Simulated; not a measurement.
# Simulated STM of Rh(100)-(3x1)-I, hollow site, part 3 of 3

Aim: Tersoff-Hamann images and vacuum spectra of Rh(100)-(3x1)-I, hollow site.

Plane-wave DFT, LDA, built-in PAW (the session's first sound run).

So far, work function, upper face (eV): step 2 (relaxation) 3.98; step 3 (band densities for the images) 3.96.

### Step 4. Varying the input

Level of this step: plane-wave DFT, LDA, built-in PAW; Tersoff-Hamann images.

A run with a changed input: it repeats the earlier run that gave the images with kpoints.mp_grid.grid from [8, 22, 1] to [2, 6, 1]; its output block differs too.

input.yaml reads:

```yaml
crystal:
  lattice:
    - [8.0610173055, 0.0, 0.0]
    - [0.0, 2.6870057685, 0.0]
    - [0.0, 0.0, 24.8452142084]
  atoms:
    - { symbol: Rh, position: [0.1666666667, 0.5, 0.3421182015] }
    - { symbol: Rh, position: [0.5000000017, 0.5, 0.3421182015] }
    - { symbol: Rh, position: [0.8333333317, 0.5, 0.3421182015] }
    - { symbol: Rh, position: [1.7e-09, 0.0, 0.4185916818] }
    - { symbol: Rh, position: [0.3333333317, 0.0, 0.4185916818] }
    - { symbol: Rh, position: [0.6666666667, 0.0, 0.4185916818] }
    - { symbol: Rh, position: [0.1666666667, 0.5, 0.4929339245] }
    - { symbol: Rh, position: [0.4991591357, 0.5, 0.4931137589] }
    - { symbol: Rh, position: [0.8341741976, 0.5, 0.4931137589] }
    - { symbol: Rh, position: [-0.0080510376, 0.0, 0.5673225569] }
    - { symbol: Rh, position: [0.3413843709, 0.0, 0.5673225569] }
    - { symbol: Rh, position: [0.6666666667, 0.0, 0.5646620368] }
    - { symbol: I, position: [0.1666666667, 0.5, 0.6434684291] }
kpoints:
  mp_grid: { grid: [2, 6, 1] }
hamiltonian:
  xc: lda
scf:
  occupations: { method: fermi_dirac, width: 0.05 }
  convergence: { dr2_threshold: 1.0e-09 }
  n_extra_bands: 26
efield:
  axis: 3
  dipole_correction: true
  ramp_position: 0.97
  ramp_width: 0.06
output:
  band_densities: [{ e_range: [-1.0, 0] }, { e_range: [0, 1.0] }]
  write_potential: true
  write_density: true
  volumetric_format: npy
```

Command:

```console
dft run input.yaml --threads 4 --pin off --max-ram 6144MiB --backend cpu --events-out ev --progress --plain --runs-dir out
```

Numbers of over 12 decimals in the logs are rounded to 6 here.

What it wrote:

```text
[...]
Crystal: 13 atoms, lattice volume = 538.147 Å³
Basis set: ecut = 420 eV, 10605 PW (Γ)
Bands: 137, of which v1, the nominal top of the filled ones, is band 111 counted from 1 (110 counted from 0)
Symmetry: 4 space group operations
[...]
k-points: 8 of 12
[...]
SCF iter   1: F=—  HF=-82691.601315 eV  |F-HF|=—  |Δ(HF+E_count)|=         —  Δρ=1.28e-2  dr2=4.18e0  ethr=1.77e-3  p=0.212 e·Å  D=7.14e-2 V/Å  ΔV_dip=-1.77 eV  dr2_dipole=9.55e-1  V_vac-E_F(+/−)=3.32/5.09 eV  ⟨swp⟩=8.4  Hψ=5043  notcnv=0  defer=33
[...]
SCF iter  13: F=-82691.431707 eV  HF=-82691.431707 eV  |F-HF|=2.62e-10  |Δ(HF+E_count)|=   3.25e-9  Δρ=2.78e-7  dr2=9.28e-10  ethr=1.00e-12  p=0.188 e·Å  D=6.32e-2 V/Å  ΔV_dip=-1.57 eV  dr2_dipole=1.60e-11  V_vac-E_F(+/−)=3.92/5.49 eV  ⟨swp⟩=14.9  Hψ=4423  notcnv=0
SCF 1 converged in 13 iterations: F = -82691.431707 eV  dr2 = 9.28e-10
[...]
SCF converged after 13 iterations
Free energy (F): -82691.431707 eV
[...]
Internal energy: -82691.204157 eV  (E = F + TS)
E sigma→0 (E₀):  -82691.317932 eV
Entropy (-TS):   -0.227550 eV (-17.504 meV/atom)
Fermi energy:    4.374164 eV
Dipole field:    D = 0.063150 V/Å  (p = 0.187808 e·Å, saw-weighted, corrected)
Work function:   Φ+ = 3.9213 eV   Φ− = 5.4903 eV
[...]
--- Band table (eV; the first three rows and the last of 8) ---
  k-point 0: bands = [... 107 lower, 4.0542, 4.0880, 4.2197, 4.2599, 4.4095, 4.4439, 4.5033, 4.5096, ... 22 higher]
  k-point 1: bands = [... 107 lower, 3.7871, 4.1984, 4.2096, 4.2118, 4.3108, 4.3697, 4.4269, 4.4321, ... 22 higher]
  k-point 2: bands = [... 107 lower, 4.0906, 4.2765, 4.2795, 4.3296, 4.4183, 4.4476, 4.4930, 4.6142, ... 22 higher]
  k-point 7: bands = [... 107 lower, 4.7738, 4.8207, 4.9301, 4.9471, 4.9666, 5.2023, 5.3108, 5.3781, ... 22 higher]
--- Band densities, each state counted as filled ---
  window                                       electrons  max residual (eV)  cut levels
  e_range: [-1, 0]                             22.333333             2.6e-6           0
  e_range: [0, 1]                              19.000000             3.6e-4           0
```

Run time: 42 s. Hardware: 4 threads of Arm Neoverse N1, shared host; peak memory 1.8 GiB.

| quantity | this run | earlier run | difference |
| --- | --- | --- | --- |
| work function, upper face (eV) | 3.921 | 3.958 | -0.037 |
| work function, lower face (eV) | 5.490 | 5.467 | 0.023 |
| dipole along the normal (e·Å) | 0.1878 | 0.1806 | 0.0072 |
| decay constant at -1 V (Å⁻¹) | 1.218 | 1.228 | -0.0099 |
| corrugation at -1 V, setpoint from 3 Å (Å) | 1.340 | 1.254 | 0.086 |
| decay constant at +1 V (Å⁻¹) | 1.058 | 1.074 | -0.016 |
| corrugation at +1 V, setpoint from 3 Å (Å) | 1.719 | 1.743 | -0.024 |

What moves beyond 0.01 in its unit (for the dipole 0.5 % and 5e-5 e·Å, for corrugations under 0.1 Å a tenth of their size): corrugation at -1 V, setpoint from 3 Å (+0.0863 Å), dipole along the normal (+0.00717 e·Å), work function, upper face (-0.0367 eV), corrugation at +1 V, setpoint from 3 Å (-0.0239 Å) and work function, lower face (+0.0232 eV), among others.

The change shows in the results, which are not taken further.

### Step 5. A changed input

An input spoilt on purpose, to show how the run answers: it repeats the earlier run that gave the images with efield.axis from 3 to 0, and scf.max_iter set to 50; its output block differs too.

input.yaml: that of step 4 with these lines changed.

```diff
@@ -20,3 +20,3 @@
 kpoints:
-  mp_grid: { grid: [2, 6, 1] }
+  mp_grid: { grid: [8, 22, 1] }
 hamiltonian:
@@ -27,4 +27,5 @@
   n_extra_bands: 26
+  max_iter: 50
 efield:
-  axis: 3
+  axis: 0
   dipole_correction: true
```

What it wrote:

```text
Error: invalid value for `efield.axis`: must be in [1, 3]; got 0
```

Elapsed: 0.03 s, on 4 threads; peak memory 0.036 GiB.

The program refused the input before any cycle.

The program's message: “Error: invalid value for `efield.axis`: must be in [1, 3]; got 0”

The fault put into the input: an axis of 0, outside the range 1 to 3.

### Step 6. Summary of results

| Item | Value |
| --- | --- |
| work function | 3.96 eV |
| filled states, sample bias -0.3 V, setpoint the mean density at 3 Å | corrugation 1.2 Å, highest 1.3 Å off the nearest upper atom (I) |
| filled states, sample bias -0.3 V, setpoint the mean density at 5 Å | corrugation 0.79 Å, highest 1.3 Å off the nearest upper atom (I) |
| filled states, sample bias -1 V, setpoint the mean density at 3 Å | corrugation 1.3 Å, highest 1.3 Å off the nearest upper atom (I) |
| filled states, sample bias -1 V, setpoint the mean density at 5 Å | corrugation 0.88 Å, highest 1.3 Å off the nearest upper atom (I) |
| filled states, sample bias -2 V, setpoint the mean density at 3 Å | corrugation 1.3 Å, highest over I |
| filled states, sample bias -2 V, setpoint the mean density at 5 Å | corrugation 0.99 Å, highest 1.3 Å off the nearest upper atom (I) |
| empty states, sample bias +0.3 V, setpoint the mean density at 3 Å | corrugation 1.7 Å, highest 1.3 Å off the nearest upper atom (I) |
| empty states, sample bias +0.3 V, setpoint the mean density at 5 Å | corrugation 1.2 Å, highest 1.3 Å off the nearest upper atom (I) |
| empty states, sample bias +1 V, setpoint the mean density at 3 Å | corrugation 1.7 Å, highest over I |
| empty states, sample bias +1 V, setpoint the mean density at 5 Å | corrugation 1.2 Å, highest over I |
| empty states, sample bias +2 V, setpoint the mean density at 3 Å | corrugation 1.6 Å, highest over I |
| empty states, sample bias +2 V, setpoint the mean density at 5 Å | corrugation 1.1 Å, highest over I |

In words: The bright spots lie over a site between the upper atoms or, by bias and height, over I in the filled states and over a site between the upper atoms or, by bias and height, over I in the empty states, with corrugations from 0.79 to 1.7 Å. Between 3 and 5 Å the density falls as exp(−2κz) with κ from 0.92 to 1.26 Å⁻¹, so the current drops by a factor of 6.3 to 12 per ångström. The Tersoff-Hamann model takes an s-wave tip and leaves out forces between tip and sample. The in-plane cell was held at the value typed in, not relaxed. Spin-orbit coupling is left out, which matters for the bands of elements this heavy.

[Logs are printed without paths, hosts, clocks, repeated set-up lines and the standing remarks that a program may print on its own settings, such as how far it seeks lower states.]

[Hosts, paths, dates, database ids (printed as entryN), source tags and the programs' standing remarks are cut or masked in the printed files.]
